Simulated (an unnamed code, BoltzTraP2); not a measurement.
# Strain and the band edges of LiTlI2 (invented, alpha-NaFeO2 type)

What does a small strain do to the gap and valleys of LiTlI2 (invented, alpha-NaFeO2 type)? The cell was relaxed beforehand at this level; its volume lies 11.4 % under that of the starting entry.

Calculated with the unnamed code; DFT PBEsol, scalar-relativistic, plane waves, PAW.

## 1. Set-up

Symmetry: R-3m, No. 166, trigonal system. The conventional cell has a = 4.403 Å, b = 4.403 Å, c = 23.358 Å, α = 90.00°, β = 90.00°, γ = 120.00°. Nearest to Li lie 6 I at 3.01 Å. Nearest to Tl lie 6 I at 3.42 Å. Nearest to I lie 3 Li at 3.01 Å and 3 Tl at 3.42 Å. Farther neighbours and most contacts between anions are not listed.

## 2. Tight relaxation

The runs that follow take small differences, which need a base closer to rest than an ordinary relaxation gives.

input.yaml reads:

```yaml
crystal:
  lattice:
    - [2.2016069036, 1.2710983384, 7.7859399732]
    - [-2.2016069036, 1.2710983384, 7.7859399732]
    - [0.0, -2.5421966769, 7.7859399732]
  atoms:
    - { symbol: Li, position: [1.0, 0.0, 0.0] }
    - { symbol: Tl, position: [0.5, 0.5, 0.5] }
    - { symbol: I, position: [0.2645724677, 0.2645724677, 0.2645724677] }
    - { symbol: I, position: [0.7354275323, 0.7354275323, 0.7354275323] }
kpoints:
  mp_grid: { grid: [9, 9, 9] }
hamiltonian:
  xc: pbesol
scf:
  occupations: { method: fixed }
output:
  forces: true
  stress: true
  eigenvalues: true
relax:
  adjacent_minimum: "off"
  f_tol: 0.001
  max_steps: 60
  cell: { stress_tol: 0.01 }
```

On the command line:

```sh
> dft run input.yaml --threads 2 --pin off --max-ram 5120MiB --backend cpu --events-out ev --progress --plain --runs-dir out
```

Numbers of over 12 decimals in the logs are rounded to 6 here.

Log:

```text
[...]
cell:  # Å, volume = 130.7938 Å³
    - [2.202510, 1.271620, 7.783246]
    - [-2.202510, 1.271620, 7.783246]
    - [0, -2.543239, 7.783246]
  atoms:
    - { symbol: Li, position: [1.0, 5.551115123125783e-17, 0.0] }
    - { symbol: Tl, position: [0.5, 0.5, 0.500000] }
    - { symbol: I, position: [0.264626, 0.264626, 0.264626] }
    - { symbol: I, position: [0.735374, 0.735374, 0.735374] }
[key lines of the parts left out:]
SCF converged after 6 iterations
Free energy (F): -26366.771290 eV
Fermi energy:    5.719393 eV
P = ⅓ Tr σ = 0.0029 GPa (0.029 kbar)
```

Wall time 16 s (2 threads of AMD EPYC 9R45, shared host); peak memory 0.61 GiB.

Little changed from the start: no atom moved by 0.005 Å and no cell edge by 0.1 %.

This step gave:

```yaml
free_energy: -26366.7713 eV
pressure: 0.002949 GPa
energy_per_atom: -6591.6928 eV
volume_per_atom: 32.70 Å³
vbm_k: 0.4444, 0.4444, 0.4444
cbm_k: 0, 0.4444, 0.4444
gap_on_the_ground_state_mesh: 1.793 eV
direct_gap_on_the_ground_state_mesh: 2.592 eV
```

## 3. Effective masses

The curvature is taken from levels at small steps around each extremum, in 13 directions and at two step lengths.

input.yaml reads:

```yaml
crystal:
  lattice:
    - [2.2025097593, 1.2716196024, 7.7832455495]
    - [-2.2025097593, 1.2716196024, 7.7832455495]
    - [0.0, -2.5432392049, 7.7832455495]
  atoms:
    - { symbol: Li, position: [1.0, 0.0, 0.0] }
    - { symbol: Tl, position: [0.5, 0.5, 0.5] }
    - { symbol: I, position: [0.2646264115, 0.2646264115, 0.2646264115] }
    - { symbol: I, position: [0.7353735885, 0.7353735885, 0.7353735885] }
kpoints:
  mp_grid: { grid: [9, 9, 9] }
hamiltonian:
  xc: pbesol
scf:
  occupations: { method: gaussian, width: 0.01 }
  n_extra_bands: 10
output:
  eigenvalues: true
  eigenstates:
    kpoints:
      - [0.0, -0.5, -0.5]
      - [0.002804323, -0.502804323, -0.5]
      - [0.001619076, -0.498380924, -0.503238153]
      - [0.009909936, -0.490090064, -0.490090064]
      - [0.003127815, -0.500838096, -0.50228972]
      - [0.000838096, -0.503127815, -0.49771028]
      - [0.008990338, -0.494975573, -0.492992617]
      - [-0.005024427, -0.508990338, -0.507007383]
      [... 151 more points cut here ...]
checkpoint:
  read: start.run
  write: ck
  compress: false
  write_wavefunctions: false
  write_every: 100000
```

Log:

```text
Warning: checkpoint.read: basis.xc_grid differs: saved 2, current 1 (points along each axis for each point of the dense box; where the key is left out runs that use forces, runs that use the stress, dielectric runs by a finite field, finite-displacement phonons, runs of phonons.displacement_patterns under a GGA or a meta-GGA, phonons by method: dfpt, dielectric runs by the response, runs on support functions, runs on [...]
[...]
--- Band table (eV; the first three rows and the last of 85) ---
  k-point 0: bands = [... 21 lower, 4.3939, 4.3939, 4.5245, 4.5245, 8.6027, 9.9494, 9.9494, 10.7796, ... 6 higher]
  k-point 1: bands = [... 21 lower, 4.2816, 4.3241, 4.4869, 4.8413, 8.9248, 9.4490, 10.0427, 11.2823, ... 6 higher]
  k-point 2: bands = [... 21 lower, 4.0610, 4.2167, 4.3517, 4.9890, 8.8047, 9.1847, 10.1546, 11.0835, ... 6 higher]
  k-point 84: bands = [... 21 lower, 4.1696, 4.3069, 4.6112, 5.5816, 8.6919, 9.7923, 10.2067, 10.2354, ... 6 higher]
[key lines of the parts left out:]
SCF converged after 3 iterations
Free energy (F): -26366.771306 eV
Fermi energy:    6.615860 eV
```

Elapsed: 8.7 s, on 2 threads; peak memory 0.64 GiB.

This step gave:

```yaml
gap: 1.714 eV
least_direct_gap_at_the_extrema: 2.542 eV
```

Principal masses from central differences at 0.008 and 0.03 1/Å; none where several bands meet, where no mass tensor could be fitted or where the gap at the point is too small for a parabola. Band extrema:

| band | point | k1 | k2 | k3 | valleys in the zone | degeneracy | E - E_VBM (eV) | direct gap there (eV) | m1 (m_e) | m2 (m_e) | m3 (m_e) | DOS mass of one valley (m_e) | conductivity mass (m_e) | non-parabolicity (1/eV) |
| --- | --- | --- | --- | --- | --- | --- | --- | --- | --- | --- | --- | --- | --- | --- |
| conduction | F | 0 | -0.5 | -0.5 | 3 | 1 | 1.714 | 3.058 | 0.201 | 0.384 | 0.84 | 0.402 | 0.342 | - |
| conduction | T | -0.5 | -0.5 | -0.5 | 1 | 1 | 2.542 | 2.542 | 0.264 | 0.264 | 0.481 | 0.322 | 0.311 | - |
| valence | T | -0.5 | -0.5 | -0.5 | 1 | 1 | 0 | 2.542 | 0.215 | 0.816 | 0.816 | 0.523 | 0.423 | - |

The refined gap is 1.714 eV, 79 meV under the value on the ground-state mesh, which misses an extremum. Spin–orbit coupling is left out, and with these heavy atoms it can move the edges and change the masses.

## 4. Strained cell: uniform, +0.5 %

Uniform scaling of the cell gives the volume potentials and the stiffness against it.

The cell differs from the one that the last finished run ended in (a 8.188 → 8.229 Å, b 8.188 → 8.229 Å, c 8.188 → 8.229 Å).

input.yaml reads:

```yaml
crystal:
  lattice:
    - [2.2135223081, 1.2779777004, 7.8221617772]
    - [-2.2135223081, 1.2779777004, 7.8221617772]
    - [0.0, -2.5559554009, 7.8221617772]
  atoms:
    - { symbol: Li, position: [1.0, 0.0, 0.0] }
    - { symbol: Tl, position: [0.5, 0.5, 0.5] }
    - { symbol: I, position: [0.2646264115, 0.2646264115, 0.2646264115] }
    - { symbol: I, position: [0.7353735885, 0.7353735885, 0.7353735885] }
kpoints:
  mp_grid: { grid: [6, 6, 6] }
hamiltonian:
  xc: pbesol
scf:
  occupations: { method: gaussian, width: 0.01 }
  n_extra_bands: 7
output:
  forces: true
  stress: true
  eigenvalues: true
  eigenstates:
    kpoints: [[0.0, 0.5, 0.5], [0.5, 0.0, 0.5], [0.5, 0.5, 0.0], [0.5, 0.5, 0.5]]
  write_potential: true
  volumetric_format: npy
relax:
  adjacent_minimum: "off"
  f_tol: 0.002
  max_steps: 30
```

Log:

```text
[...]
--- Relaxed structure (3 steps of the walk, 3 accepted, 0 SCFs on fresh bases) ---
  F+E_penalty+E_count = -26366.76912953 eV   max|allowed force component| = 2.432e-5 eV/Å
  atoms:
    - { symbol: Li, position: [1.0, 5.551115123125783e-17, 0.0] }
    - { symbol: Tl, position: [0.5, 0.5, 0.5] }
    - { symbol: I, position: [0.264462, 0.264462, 0.264462] }
    - { symbol: I, position: [0.735538, 0.735538, 0.735538] }
[key lines of the parts left out:]
SCF converged after 4 iterations
Free energy (F): -26366.769130 eV
Fermi energy:    6.431731 eV
P = ⅓ Tr σ = -0.2875 GPa (-2.875 kbar)
```

Elapsed: 5.3 s, on 2 threads; peak memory 0.5 GiB; 10 s of CPU time.

No atom moved by 0.005 Å in the relaxation.

From the run's Fermi level; bands 1 to 25 are filled. Levels at the listed points:

| k1 | k2 | k3 | band 23 (eV) | band 24 (eV) | band 25 (eV) | band 26 (eV) | band 27 (eV) | band 28 (eV) |
| --- | --- | --- | --- | --- | --- | --- | --- | --- |
| 0 | 0.5 | 0.5 | -3.082 | -2.305 | -2.179 | 0.8852 | 2.644 | 2.788 |
| 0.5 | 0 | 0.5 | -3.082 | -2.305 | -2.179 | 0.8852 | 2.644 | 2.788 |
| 0.5 | 0.5 | 0 | -3.082 | -2.305 | -2.179 | 0.8852 | 2.644 | 2.788 |
| 0.5 | 0.5 | 0.5 | -1.985 | -1.985 | -0.8851 | 1.671 | 3.269 | 3.711 |

The pressure is -0.29 GPa.

## 5. Strained cell: uniform, -0.5 %

The opposite sign, so that central differences cancel the even orders.

The cell differs from the one that the last finished run ended in (a 8.229 → 8.147 Å, b 8.229 → 8.147 Å, c 8.229 → 8.147 Å).

Changes to input.yaml since step 4:

```diff
@@ -2,5 +2,5 @@
   lattice:
-    - [2.2135223081, 1.2779777004, 7.8221617772]
-    - [-2.2135223081, 1.2779777004, 7.8221617772]
-    - [0.0, -2.5559554009, 7.8221617772]
+    - [2.1914972105, 1.2652615044, 7.7443293217]
+    - [-2.1914972105, 1.2652615044, 7.7443293217]
+    - [0.0, -2.5305230088, 7.7443293217]
   atoms:
```

Log:

```text
[...]
Crystal: 4 atoms, lattice volume = 128.842 Å³
Basis set: ecut = 420 eV, 2539 PW (Γ), FFT grids on a1−a2, a2, −a2+a3, exchange–correlation on 60×120×60 points (8 copies of the dense FFT grid, shifted against one another)
Bands: 32, of which v1, the nominal top of the filled ones, is band 25 counted from 1 (24 counted from 0)
Symmetry: 12 space group operations
[...]
--- Relaxed structure (3 steps of the walk, 3 accepted, 0 SCFs on fresh bases) ---
  F+E_penalty+E_count = -26366.76889743 eV   max|allowed force component| = 2.253e-5 eV/Å
  atoms:
    - { symbol: Li, position: [1.0, 5.551115123125783e-17, 0.0] }
    - { symbol: Tl, position: [0.5, 0.5, 0.5] }
    - { symbol: I, position: [0.264778, 0.264778, 0.264778] }
    - { symbol: I, position: [0.735222, 0.735222, 0.735222] }
[key lines of the parts left out:]
SCF converged after 4 iterations
Free energy (F): -26366.768897 eV
Fermi energy:    6.796028 eV
P = ⅓ Tr σ = 0.3229 GPa (3.229 kbar)
```

Run time: 5.4 s. Hardware: 2 threads; peak memory 0.5 GiB; 10 s of CPU time.

No atom moved by 0.005 Å in the relaxation.

From the run's Fermi level; bands 1 to 25 are filled. Levels at the listed points:

| k1 | k2 | k3 | band 23 (eV) | band 24 (eV) | band 25 (eV) | band 26 (eV) | band 27 (eV) | band 28 (eV) |
| --- | --- | --- | --- | --- | --- | --- | --- | --- |
| 0 | 0.5 | 0.5 | -3.186 | -2.351 | -2.223 | 0.8281 | 2.619 | 2.77 |
| 0.5 | 0 | 0.5 | -3.186 | -2.351 | -2.223 | 0.8281 | 2.619 | 2.77 |
| 0.5 | 0.5 | 0 | -3.186 | -2.351 | -2.223 | 0.8281 | 2.619 | 2.77 |
| 0.5 | 0.5 | 0.5 | -2.021 | -2.021 | -0.828 | 1.698 | 3.218 | 3.745 |

The pressure is 0.32 GPa.

## 6. Strained cell: along x, +0.5 %

A stretch along x gives the potentials and stresses for that axis.

The cell differs from the one that the last finished run ended in (a 8.147 → 8.191 Å, b 8.147 → 8.191 Å, c 8.147 → 8.188 Å).

Changes to input.yaml since step 5:

```diff
@@ -2,5 +2,5 @@
   lattice:
-    - [2.1914972105, 1.2652615044, 7.7443293217]
-    - [-2.1914972105, 1.2652615044, 7.7443293217]
-    - [0.0, -2.5305230088, 7.7443293217]
+    - [2.2135223081, 1.2716196024, 7.7832455495]
+    - [-2.2135223081, 1.2716196024, 7.7832455495]
+    - [0.0, -2.5432392049, 7.7832455495]
   atoms:
```

Log:

```text
[...]
Crystal: 4 atoms, lattice volume = 131.448 Å³
Basis set: ecut = 420 eV, 2595 PW (Γ), FFT grids on a1−a2, a2, −a2+a3, exchange–correlation on 60×120×60 points (8 copies of the dense FFT grid, shifted against one another)
Bands: 32, of which v1, the nominal top of the filled ones, is band 25 counted from 1 (24 counted from 0)
Symmetry: 4 space group operations
[...]
--- Relaxed structure (2 steps of the walk, 2 accepted, 0 SCFs on fresh bases) ---
  F+E_penalty+E_count = -26366.77064749 eV   max|allowed force component| = 1.919e-3 eV/Å
  atoms:
    - { symbol: Li, position: [1.0, 0.0, -5.551115123125783e-17] }
    - { symbol: Tl, position: [0.5, 0.5, 0.500000] }
    - { symbol: I, position: [0.264152, 0.264152, 0.265322] }
    - { symbol: I, position: [0.735848, 0.735848, 0.734678] }
[key lines of the parts left out:]
SCF converged after 5 iterations
Free energy (F): -26366.770647 eV
Fermi energy:    6.555684 eV
P = ⅓ Tr σ = -0.0842 GPa (-0.842 kbar)
```

Run time: 7.4 s. Hardware: 2 threads; peak memory 0.58 GiB; 14 s of CPU time.

Hardly anything moved in the relaxation; the energy changed by under 0.2 meV an atom.

From the run's Fermi level; bands 1 to 25 are filled. Levels at the listed points:

| k1 | k2 | k3 | band 23 (eV) | band 24 (eV) | band 25 (eV) | band 26 (eV) | band 27 (eV) | band 28 (eV) |
| --- | --- | --- | --- | --- | --- | --- | --- | --- |
| 0 | 0.5 | 0.5 | -3.118 | -2.321 | -2.194 | 0.876 | 2.643 | 2.791 |
| 0.5 | 0 | 0.5 | -3.118 | -2.321 | -2.194 | 0.876 | 2.643 | 2.791 |
| 0.5 | 0.5 | 0 | -3.144 | -2.323 | -2.213 | 0.8668 | 2.623 | 2.748 |
| 0.5 | 0.5 | 0.5 | -2.011 | -2.003 | -0.8668 | 1.671 | 3.245 | 3.694 |

## 7. Strained cell: along x, -0.5 %

The opposite sign, so that central differences cancel the even orders.

The cell differs from the one that the last finished run ended in (γ 31.4 → 31.1°; other edges change by under 0.2 %).

Changes to input.yaml since step 6:

```diff
@@ -2,4 +2,4 @@
   lattice:
-    - [2.2135223081, 1.2716196024, 7.7832455495]
-    - [-2.2135223081, 1.2716196024, 7.7832455495]
+    - [2.1914972105, 1.2716196024, 7.7832455495]
+    - [-2.1914972105, 1.2716196024, 7.7832455495]
     - [0.0, -2.5432392049, 7.7832455495]
```

Log:

```text
[...]
Crystal: 4 atoms, lattice volume = 130.140 Å³
Basis set: ecut = 420 eV, 2575 PW (Γ), FFT grids on a1−a2, a2, −a2+a3, exchange–correlation on 60×120×60 points (8 copies of the dense FFT grid, shifted against one another)
Bands: 32, of which v1, the nominal top of the filled ones, is band 25 counted from 1 (24 counted from 0)
Symmetry: 4 space group operations
[...]
--- Relaxed structure (2 steps of the walk, 2 accepted, 0 SCFs on fresh bases) ---
  F+E_penalty+E_count = -26366.77055976 eV   max|allowed force component| = 1.789e-3 eV/Å
  atoms:
    - { symbol: Li, position: [1.0, 0.0, 0.0] }
    - { symbol: Tl, position: [0.500000, 0.500000, 0.500000] }
    - { symbol: I, position: [0.265092, 0.265092, 0.263911] }
    - { symbol: I, position: [0.734908, 0.734908, 0.736089] }
[key lines of the parts left out:]
SCF converged after 5 iterations
Free energy (F): -26366.770560 eV
Fermi energy:    6.663599 eV
P = ⅓ Tr σ = 0.0988 GPa (0.988 kbar)
```

The job ended after 7.3 s (2 threads; peak memory 0.58 GiB; 14 s of CPU time).

Hardly anything moved in the relaxation; the energy changed by under 0.2 meV an atom.

From the run's Fermi level; bands 1 to 25 are filled. Levels at the listed points:

| k1 | k2 | k3 | band 23 (eV) | band 24 (eV) | band 25 (eV) | band 26 (eV) | band 27 (eV) | band 28 (eV) |
| --- | --- | --- | --- | --- | --- | --- | --- | --- |
| 0 | 0.5 | 0.5 | -3.142 | -2.329 | -2.203 | 0.8427 | 2.626 | 2.773 |
| 0.5 | 0 | 0.5 | -3.142 | -2.329 | -2.203 | 0.8427 | 2.626 | 2.773 |
| 0.5 | 0.5 | 0 | -3.116 | -2.328 | -2.183 | 0.8519 | 2.647 | 2.817 |
| 0.5 | 0.5 | 0.5 | -1.998 | -1.989 | -0.8427 | 1.703 | 3.248 | 3.736 |

## 8. Strained cell: along z, +0.5 %

A stretch along z gives the potentials and stresses for that axis.

The cell differs from the one that the last finished run ended in (a 8.185 → 8.225 Å, b 8.185 → 8.225 Å, c 8.188 → 8.225 Å).

Changes to input.yaml since step 7:

```diff
@@ -2,5 +2,5 @@
   lattice:
-    - [2.1914972105, 1.2716196024, 7.7832455495]
-    - [-2.1914972105, 1.2716196024, 7.7832455495]
-    - [0.0, -2.5432392049, 7.7832455495]
+    - [2.2025097593, 1.2716196024, 7.8221617772]
+    - [-2.2025097593, 1.2716196024, 7.8221617772]
+    - [0.0, -2.5432392049, 7.8221617772]
   atoms:
```

Log:

```text
[...]
Crystal: 4 atoms, lattice volume = 131.448 Å³
Basis set: ecut = 420 eV, 2595 PW (Γ), FFT grids on a1−a2, a2, −a2+a3, exchange–correlation on 60×120×60 points (8 copies of the dense FFT grid, shifted against one another)
Bands: 32, of which v1, the nominal top of the filled ones, is band 25 counted from 1 (24 counted from 0)
Symmetry: 12 space group operations
[...]
--- Relaxed structure (2 steps of the walk, 2 accepted, 0 SCFs on fresh bases) ---
  F+E_penalty+E_count = -26366.77048531 eV   max|allowed force component| = 1.734e-3 eV/Å
  atoms:
    - { symbol: Li, position: [1.000000, -5.551115123125783e-17, -5.551115123125783e-17] }
    - { symbol: Tl, position: [0.5, 0.5, 0.500000] }
    - { symbol: I, position: [0.264553, 0.264553, 0.264553] }
    - { symbol: I, position: [0.735447, 0.735447, 0.735447] }
[key lines of the parts left out:]
SCF converged after 4 iterations
Free energy (F): -26366.770485 eV
Fermi energy:    6.537591 eV
P = ⅓ Tr σ = -0.1111 GPa (-1.111 kbar)
```

Wall time 3.9 s (2 threads); peak memory 0.5 GiB; 7.4 s of CPU time.

From the run's Fermi level; bands 1 to 25 are filled. Levels at the listed points:

| k1 | k2 | k3 | band 23 (eV) | band 24 (eV) | band 25 (eV) | band 26 (eV) | band 27 (eV) | band 28 (eV) |
| --- | --- | --- | --- | --- | --- | --- | --- | --- |
| 0 | 0.5 | 0.5 | -3.086 | -2.312 | -2.176 | 0.8615 | 2.643 | 2.801 |
| 0.5 | 0 | 0.5 | -3.086 | -2.312 | -2.176 | 0.8615 | 2.643 | 2.801 |
| 0.5 | 0.5 | 0 | -3.086 | -2.312 | -2.176 | 0.8615 | 2.643 | 2.801 |
| 0.5 | 0.5 | 0.5 | -1.972 | -1.972 | -0.8614 | 1.703 | 3.275 | 3.754 |

(Continued in part 2 of 2.)

[Launcher and loader lines and one remark on files are left out of these logs.]

[Logs are printed without paths, hosts, clocks, repeated set-up lines and the standing remarks that a program may print on its own settings, such as how far it seeks lower states.]

[Hosts, paths, dates, database ids (printed as entryN), source tags and the programs' standing remarks are cut or masked in the printed files.]
